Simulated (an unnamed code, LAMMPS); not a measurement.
**A faulty run on Al2O3 with crystalline order left by the classical run (115 atoms)**

Program: the unnamed code. The cell: 46 Al and 69 O.

input.yaml

```yaml
crystal:
  lattice:
    - [10.62827, 0.0, 0.0]
    - [0.0, 10.62827, 0.0]
    - [0.0, 0.0, 10.62827]
  atoms:
    - { symbol: Al, position: [0.65095, 0.31894, 0.37725] }
    - { symbol: Al, position: [0.19378, 0.2098, 0.80344] }
    - { symbol: Al, position: [0.66693, 0.90955, 0.46098] }
    - { symbol: Al, position: [0.43054, 0.77707, 0.19266] }
    - { symbol: Al, position: [0.33999, 0.73459, 0.68952] }
    - { symbol: Al, position: [0.1603, 0.70522, 0.15136] }
    - { symbol: Al, position: [0.9911, 0.69538, 0.34966] }
    - { symbol: Al, position: [0.34328, 0.49434, 0.15947] }
    - { symbol: Al, position: [0.01273, 0.93358, 0.04945] }
    - { symbol: Al, position: [0.83348, 0.36, 0.60946] }
    - { symbol: Al, position: [0.55988, 0.27033, 0.69148] }
    - { symbol: Al, position: [0.02125, 0.24244, 0.9884] }
    - { symbol: Al, position: [0.93218, 0.4903, 0.84911] }
    - { symbol: Al, position: [0.25777, 0.62125, 0.44956] }
    - { symbol: Al, position: [0.49648, 0.13535, 0.47144] }
    - { symbol: Al, position: [0.1866, 0.10489, 0.44823] }
    - { symbol: Al, position: [0.33062, 0.23329, 0.06721] }
    - { symbol: Al, position: [0.1819, 0.94637, 0.68683] }
    [... 91 atom lines left out ...]
    - { symbol: O, position: [0.23382, 0.96124, 0.52655] }
    - { symbol: O, position: [0.36164, 0.60181, 0.77094] }
    - { symbol: O, position: [0.01308, 0.59722, 0.75202] }
    - { symbol: O, position: [0.84724, 0.18846, 0.63017] }
    - { symbol: O, position: [0.01643, 0.9766, 0.66354] }
    - { symbol: O, position: [0.99286, 0.73596, 0.51838] }
kpoints:
  mp_grid: { grid: [1, 1, 1] }
hamiltonian:
  xc: pbe
  hubbard: { sites: [{ species: O, l: p, u_eff: 40.0 }] }
scf:
  occupations: { method: fixed }
  max_iter: 100
output:
  forces: true
```

On the command line:

```console
dft run input.yaml --threads 8 --pin off --max-ram 15872MiB --backend cpu --events-out ev --progress --plain --runs-dir out
```

Numbers of over 12 decimals in the logs are rounded to 6 here.

The program printed:

```text
Al: projections on atomic orbitals take those of the free atom [Ne] 3s2 3p1, of charge +0.00 (hamiltonian.pseudopotentials.projection_atoms); the dataset's partial waves leave at most 3.3e-8 of an orbital's norm unspanned inside its sphere
O: projections on atomic orbitals take those of the free atom [He] 2s2 2p4, of charge +0.00 (hamiltonian.pseudopotentials.projection_atoms); the dataset's partial waves leave at most 1.9e-8 of an orbital's norm unspanned inside its sphere
Engine: dft, x86_64-unknown-linux-gnu
Pseudopotentials: kind: paw
Pseudopotential: Al, paw, valence charge 3, recommended cutoff 420 eV (normal), Al.paw
Pseudopotential: O, paw, valence charge 6, recommended cutoff 420 eV (normal), O.paw
[... 5 lines on functional and potentials left out ...]
Crystal: 115 atoms, lattice volume = 1200.571 Å³
Basis set: ecut = 420 eV, 23583 PW (Γ), exchange–correlation on 144×144×144 points (8 copies of the dense FFT grid, shifted against one another)
Bands: 391, of which v1, the nominal top of the filled ones, is band 276 counted from 1 (275 counted from 0)
Symmetry: 1 space group operations
Space group: P1 (ITA 1), of the structure as read, at distance tolerance 1.1e-4 Å
k-points: 1
[... 5 lines on functional and potentials left out ...]
Initial density: superposition of atomic densities (chi_scale 0.1, normalization cell, long waves of neutral atoms under a Hubbard term (reshape's long-wave potential 0.05 eV rms, cloud 1.87 Å wide))
Initial wavefunctions: pseudopotential atomic-orbital guess
Functional: x = pbe(κ = 0.804, μ = 0.219515), c = pbe(β = 0.066725)
SCF iter   1: F=—  HF=-62966.570500 eV  |F-HF|=—  |Δ(HF+E_count)|=         —  Δρ=2.06e-1  dr2=4.81e2  ethr=3.10e-3  ⟨swp⟩=5.0  Hψ=1180  notcnv=0  defer=112
preconditioner: auto → Resta (q_TF=auto, 2.397 Å⁻¹)  ε∞=2.3  [insulator: Δε(μ)=12.435 eV  Ē_g=21.762 eV  n_scr=256 (ndim 8)  ℏωp=25.2 eV  f_vac=0.011  ε∞_Penn≈2.3]
SCF iter   2: F=—  HF=-63239.046633 eV  |F-HF|=—  |Δ(HF+E_count)|=    2.72e2  Δρ=7.33e-2  dr2=7.36e1  ethr=3.10e-3  ⟨swp⟩=3.0  Hψ=686  notcnv=0  defer=112
SCF iter   3: F=—  HF=-63363.818924 eV  |F-HF|=—  |Δ(HF+E_count)|=    1.25e2  Δρ=2.09e-2  dr2=6.54e0  ethr=3.10e-3  ⟨swp⟩=3.0  Hψ=685  notcnv=0  defer=113
SCF iter   4: F=—  HF=-63365.738330 eV  |F-HF|=—  |Δ(HF+E_count)|=    1.92e0  Δρ=5.43e-3  dr2=2.23e-1  ethr=1.18e-3  ⟨swp⟩=3.0  Hψ=678  notcnv=0  defer=112
SCF iter   5: F=—  HF=-63365.970334 eV  |F-HF|=—  |Δ(HF+E_count)|=   2.32e-1  Δρ=8.61e-4  dr2=7.18e-3  ethr=4.04e-5  ⟨swp⟩=5.0  Hψ=680  notcnv=0  defer=113
SCF iter   6: F=—  HF=-63365.970287 eV  |F-HF|=—  |Δ(HF+E_count)|=   4.76e-5  Δρ=2.99e-4  dr2=7.54e-4  ethr=1.30e-6  ⟨swp⟩=3.0  Hψ=561  notcnv=0  defer=113
SCF iter   7: F=—  HF=-63365.969800 eV  |F-HF|=—  |Δ(HF+E_count)|=   4.86e-4  Δρ=7.42e-5  dr2=4.30e-5  ethr=1.37e-7  ⟨swp⟩=2.0  Hψ=559  notcnv=0  defer=113
SCF iter   8: F=—  HF=-63365.971229 eV  |F-HF|=—  |Δ(HF+E_count)|=   1.43e-3  Δρ=8.40e-6  dr2=8.87e-7  ethr=7.79e-9  ⟨swp⟩=2.0  Hψ=661  notcnv=0  defer=113
SCF iter   9: F=—  HF=-63365.971229 eV  |F-HF|=—  |Δ(HF+E_count)|=   1.45e-7  Δρ=4.03e-6  dr2=1.17e-7  ethr=1.81e-11  ⟨swp⟩=4.0  Hψ=1223  notcnv=0
SCF iter  10: F=-63365.971229 eV  HF=-63365.971229 eV  |F-HF|=3.22e-9  |Δ(HF+E_count)|=   3.73e-8  Δρ=8.38e-7  dr2=7.58e-9  ethr=1.81e-11  ⟨swp⟩=4.0  Hψ=948  notcnv=0
SCF 1 converged in 10 iterations: F = -63365.971229 eV  dr2 = 7.58e-9
[...]
SCF converged after 10 iterations
Free energy (F): -63365.971229 eV
Harris-Foulkes:  -63365.971229 eV  (|F-HF|=3.22e-9)
Internal energy: -63365.971229 eV  (E = F + TS)
E sigma→0 (E₀):  -63365.971229 eV
Fermi energy:    -5.150530 eV
--- Per-component energies (eV) ---
  E_band       = -5798.124787
  E_kinetic    = 14445.548720
  E_local      = -32420.307734  (includes V_loc(G=0)·N_el)
  E_nonlocal   = 3973.969455
  E_hartree    = 13086.792572
  E_xc         = -7063.147633
  E_vxc        = -8019.669576  (∫ρ·V_xc dr)
  E_hubbard    = 430.464531  (on-site DFT+U / exact-exchange correction)
  E_vhub       = -6960.815258  (the Hubbard potential's part of the band-sum identity)
  E_paw        = -32719.225034  (= ΣΔE_a)
  E_vpaw       = -2990.640067  (= ΣTr[D̂ρ^β])
  E_aug_tail   = 0.210064  (compensation charges beyond the density's cutoff)
  E_ewald      = -23100.276169
  E_smearing   = -0.000000  (= −TS)
  E_closure    = 0.000000  (closes the sum)
  Σ components = -63365.971229   (vs F -63365.971229, Δ=0.00e0)
--- Forces (eV/Å), atoms counted from 1 ---
  atom   1  Al    -0.19847171     0.53324749    -0.02749638
  atom   2  Al    -0.55349427     0.35646664     0.11543745
  atom   3  Al    -0.68568687     0.10438849     0.84473268
  atom   4  Al     0.51486421    -0.00205847    -0.37562194
  atom   5  Al     1.15591872     0.71883811     2.20758710
  atom   6  Al    -0.10352899     0.69816760    -0.67627398
  atom   7  Al     1.51406789    -1.60845139    -0.52323061
  atom   8  Al     0.60686876     0.43117519    -0.79095088
  atom   9  Al     0.47799175    -1.03437461    -0.09762476
  atom  10  Al     0.38453315     0.81927669    -0.79474830
  atom  11  Al     0.02302976    -1.06207031     0.38664764
  atom  12  Al     1.11717789    -2.24933735    -0.91769396
  atom  13  Al     0.31450686     1.18772551     2.15723021
  atom  14  Al     0.69594446     2.30994970    -1.61998463
[...]
atom 114  O      1.66956442    -0.35632719    -1.30822566
  atom 115  O     -0.78466760    -0.40387945    -1.39331819
  max |Σ_I F_I| component: 4.78e-4 eV/Å
Occupation matrices written to <dir>
```

Elapsed: 3.4 s, on 8 threads of AMD EPYC 9R45, shared host; peak memory 1.6 GiB.

Against a sound run (Kohn-Sham DFT, PBE, PAW (set soft_2), plane waves):

* r.m.s. difference of force components: 1018 meV/Å
* longest difference of force vectors: 3636 meV/Å
* force difference over r.m.s. force: 105.9 %

What is at fault here, and what would mend it?

An enormous U: hamiltonian.hubbard.sites = [{"species": "O", "l": "p", "u_eff": 40.0}].

The fix is to take out hamiltonian.hubbard.sites.

The run converged all the same, so the exit status doesn't show the fault.

[Logs are printed without paths, hosts, clocks, repeated set-up lines and the standing remarks that a program may print on its own settings, such as how far it seeks lower states.]

[Hosts, paths, dates, database ids (printed as entryN), source tags and the programs' standing remarks are cut or masked in the printed files.]
